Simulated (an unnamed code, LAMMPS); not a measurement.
# A ladder of settings on glassy B2O3 (85 atoms), part 4 of 4

One fixed geometry of glassy B2O3 (85 atoms) is solved on a ladder of settings. A setting counts as converged where the r.m.s. difference of forces stays under 1 % of the r.m.s. force.

unnamed code; Kohn-Sham DFT, PBE, PAW (set soft_2), plane waves.

The cell: 34 B and 51 O. The quench rate of 10 K/ps far exceeds what a furnace or splat quench reaches. The starting topology of bonds comes from the classical model. Only the Γ point is sampled in the main run, in a cell whose shortest periodic width is 10 Å.

So far. Step 10 (Cutoff 500 eV): Forces differ from the reference by 0.69 meV/Å r.m.s., 0.078 % of their size, well within a tolerance of 1 %; the energy by -3.7 meV/atom and the pressure by +0.025 GPa. Step 11 (Charge -1 (smearing 0.025 eV, spin polarised)): Forces differ from the reference by 195 meV/Å r.m.s., 22 % of their size. It took 2.6 times the reference's time (shared host, so rough).

**14. Distances and neighbours**

These statistics describe the geometry on which the runs were made.

Density 1.8 g/cm³, 12.84 Å³ an atom.

Pair distribution functions g(r), in bins of 0.1 Å:

```
r (Å)  total   O-O    O-B   B-B
 1.25   0.00  0.00   0.00  0.00
 1.35   5.73  0.00  11.90  0.00
 1.45   6.74  0.00  14.00  0.00
 1.55   0.00  0.00   0.00  0.00
 1.65   0.00  0.00   0.00  0.00
 1.75   0.00  0.00   0.00  0.00
 1.85   0.00  0.00   0.00  0.00
 1.95   0.00  0.00   0.00  0.00
 2.05   0.00  0.00   0.00  0.00
 2.15   0.00  0.00   0.00  0.00
 2.25   0.09  0.26   0.00  0.00
 2.35   1.42  3.72   0.18  0.00
 2.45   2.62  7.05   0.09  0.24
 2.55   0.30  0.62   0.08  0.23
 2.65   0.68  0.28   0.07  3.41
 2.75   1.02  0.00   0.13  5.99
 2.85   0.38  0.40   0.24  0.75
 2.95   0.41  0.77   0.23  0.18
 3.05   0.54  0.72   0.48  0.32
 3.15   0.80  0.41   1.06  0.90
 3.25   1.05  1.13   1.19  0.43
 3.35   1.13  1.01   1.38  0.67
 3.45   1.27  0.79   1.81  0.76
 3.55   1.21  1.06   1.51  0.60
 3.65   1.61  0.96   2.25  1.13
 3.75   1.57  0.71   2.42  0.97
 3.85   1.32  0.86   1.93  0.51
 3.95   0.76  0.60   0.84  0.86
 4.05   0.98  0.81   0.98  1.38
 4.15   1.12  1.05   1.05  1.48
 4.25   0.84  1.07   0.69  0.75
 4.35   1.00  1.27   0.77  1.11
 4.45   0.92  1.32   0.58  1.06
 4.55   0.95  0.87   0.89  1.31
 4.65   1.34  1.76   0.76  2.15
 4.75   1.09  1.66   0.60  1.26
 4.85   1.07  1.39   0.81  1.15
 4.95   1.03  0.90   1.00  1.41
 5.05   0.87  0.94   0.77  1.00
```

Bonds by pair of elements; cutoffs follow the first minimum of g(r), held within bounds set by covalent radii, and pairs that aren't listed don't count as bonded:

```
pair A-B  cutoff (Å)  bonds  mean length (Å)  spread (Å)  shortest (Å)  B about A  A about B
     O-B        1.82    102             1.40       0.022          1.34          2          3
```

How many atoms have how many bonded neighbours:

```
element  mean   2   3
      B     3   0  34
      O     2  51   0
```

Oxygen atoms by the number of network formers (Si, P, Ge, B, Al, As, Ga) bound to them:

```
network formers bound to O  O atoms  per cent
                         0        0         0
                         1        0         0
                         2       51       100
```

Network units: each former by its oxygen neighbours and how many of them bridge to another former:

```
former  O neighbours  bridging O  atoms
     B             3           3     34
```

Rings of the network by King's shortest-path rule, up to 12 atoms, one path for each pair of neighbours; H, halogens, alkali and alkaline-earth atoms are left out, and the last column divides by all other atoms, bonded or not:

```
ring size (atoms)  rings  per network atom
               10      1             0.012
               12      1             0.012
```

For some of the pairs, g(r) has its first main peak near 2.4 Å (O-O), 1.4 Å (O-B) and 2.7 Å (B-B). Counting bonds as in the table, all B atoms have 3 and all O atoms have 2 bonded neighbours. 100 % of the oxygens bridge two formers (B) and 0 % are non-bridging. The commonest B unit has 3 oxygens, 3 of them shared with other formers (34 of 34 atoms). Rings of 10 and 12 atoms are the most common (50 % each of those counted); sizes run from 10 to 12, where the search stops.

A closer look about B23, which bears the longest force: 10 atoms, nearest first, numbered in the order of the input, with positions taken from that point.

```
atom      x      y      z  distance (Å)  bonds  Löwdin charge (e)     Fx     Fy  Fz (eV/Å)
 B23   0.00   0.00   0.00          0.00      3               0.65  -1.78  -2.32      -1.89
 O70   1.20   0.27   0.60          1.36      2              -0.37   1.30   0.92       0.01
 O74  -0.81  -1.01   0.58          1.42      2              -0.41  -0.18   0.38       0.38
 O80  -0.35   0.42  -1.32          1.43      2              -0.40  -0.37   0.64      -0.07
 O66  -1.20   1.79   1.09          2.42      2              -0.37  -1.09   0.77      -1.08
  B5   2.45  -0.22   0.98          2.65      3               0.71  -1.25   0.42       2.04
 B14  -1.69  -2.04   0.16          2.65      3               0.68   1.49   2.01      -0.60
 B15  -1.30   0.67  -2.35          2.77      3               0.66   0.33   0.65      -0.07
 O73   1.04  -2.20  -1.55          2.88      2              -0.39   1.79   0.84       1.11
 B25  -0.32   1.96   2.16          2.93      3               0.67   0.61  -0.05      -0.03
```

The column of bonds counts only the pairs O-B within 1.82 Å; other neighbours, such as metal atoms beside each other in a compound, aren't counted, and periodic images can show an atom twice.

**15. Results**

```
free energy per atom                             : -403.5469 eV/atom
pressure                                         : -9.741 GPa
r.m.s. force component                           : 0.8924 eV/Å
gap (highest filled to lowest empty level) : 4.747 eV
wall time of the 9 DFT runs                      : 5.3 min
```

In words: Tightening the reference moves its forces by 0.078 % with a cutoff of 500 eV and 0.34 % with the k-mesh 2×2×2, within the tolerance. Of the other numerical variants, support functions low (0.078 %) stays within 1 % of the reference; cutoff 250 eV (18 %) lies over 1 %. Among the changes of functional, dispersion, potentials or spin set against this reference, functional revPBE moves the forces most, by 44 meV/Å r.m.s. (5.0 %). At 85 atoms the run with support functions low takes roughly 8.7 times the time of plane waves (whose run also made extra analyses, so the like-for-like ratio is larger), in 12 SCF cycles against 9. Differences between support functions and plane waves include what basis error the plane-wave run still has.

In the run with charge -1 (smearing 0.025 eV, spin polarised): the cell holds a total moment of 0.959 μB. In the reference run: the highest filled and lowest empty levels differ by 4.75 eV (at Γ alone); a semilocal functional tends to put such gaps too low. In a disordered cell it changes from sample to sample, and tail or defect levels can set it. Counting bonds as in the table, all B atoms have 3 and all O atoms have 2 bonded neighbours. 100 % of the oxygens bridge two formers (B) and 0 % are non-bridging.

What to keep in mind: In the spin-polarised runs the search for a state of lower energy was switched off. The force components of 0.89 eV/Å r.m.s. reflect the temperature of the frame as well as the gap between the generating potential and DFT. The stress is far from hydrostatic: its diagonal is -7.9, -8.5, -12.8 GPa, compression counted positive. The pressure of -9.7 GPa is that of one thermal frame, in which the classical model's bond lengths enter as well as the volume, without the kinetic term. Charged cells carry a uniform neutralising background, with no correction for images.

Calculation beside experiment:

```
            quantity  measured  this cell  difference  method of the measurement
nearest B–O distance    1.35 Å     1.40 Å      +3.8 %  in situ X-ray diffraction
```

The cell differs from the measured distances by up to 3.8 %. Distances of this cell are positions of the first main peak of g(r), or bond means where the peak is narrow; means over all bonds within a cutoff lie farther out for broad shells. The network comes from the model that made the cell; DFT did not move the atoms, so distances and counts test that model.

Wall times in the study that this comes from, which may hold more runs than are used here (B2O3, 85 atoms), on shared hosts:

| program | run | level | charge | k-mesh | cutoff | hardware | wall time |
| --- | --- | --- | --- | --- | --- | --- | --- |
| LAMMPS | preparing the cell | – | 0 | – | – | 1 thread of Arm Neoverse V1 | – |
| unnamed code | SCF and DOS | PBE | 0 | 1×1×1 | 420 eV | 4 threads of Arm Neoverse V1 | 13 s |
| unnamed code | SCF and DOS (altered settings) | PBE | 0 | 1×1×1 | 250 eV | 4 threads of Arm Neoverse V1 | 6.7 s |
| unnamed code | SCF and DOS | PBE+D3(BJ) | 0 | 1×1×1 | 420 eV | 4 threads of Arm Neoverse V1 | 12 s |
| unnamed code | SCF and DOS | PBE, low-accuracy support functions | 0 | 1×1×1 | 420 eV | 4 threads of Arm Neoverse V1 | 1.8 min |
| unnamed code | SCF and DOS | PBE | 0 | 2×2×2 | 420 eV | 4 threads of Arm Neoverse V1 | 1.8 min |
| unnamed code | SCF and DOS | revPBE | 0 | 1×1×1 | 420 eV | 4 threads of Arm Neoverse V1 | 12 s |
| unnamed code | SCF and DOS | BLYP | 0 | 1×1×1 | 420 eV | 4 threads of Arm Neoverse V1 | 12 s |
| unnamed code | SCF and DOS | PBE | 0 | 1×1×1 | 500 eV | 4 threads of Arm Neoverse V1 | 14 s |
| unnamed code | SCF and DOS | PBE, spin-polarised | -1 | 1×1×1 | 420 eV | 4 threads of Arm Neoverse V1 | 32 s |

[Logs are printed without paths, hosts, clocks, repeated set-up lines and the standing remarks that a program may print on its own settings, such as how far it seeks lower states.]

[Hosts, paths, dates, database ids (printed as entryN), source tags and the programs' standing remarks are cut or masked in the printed files.]
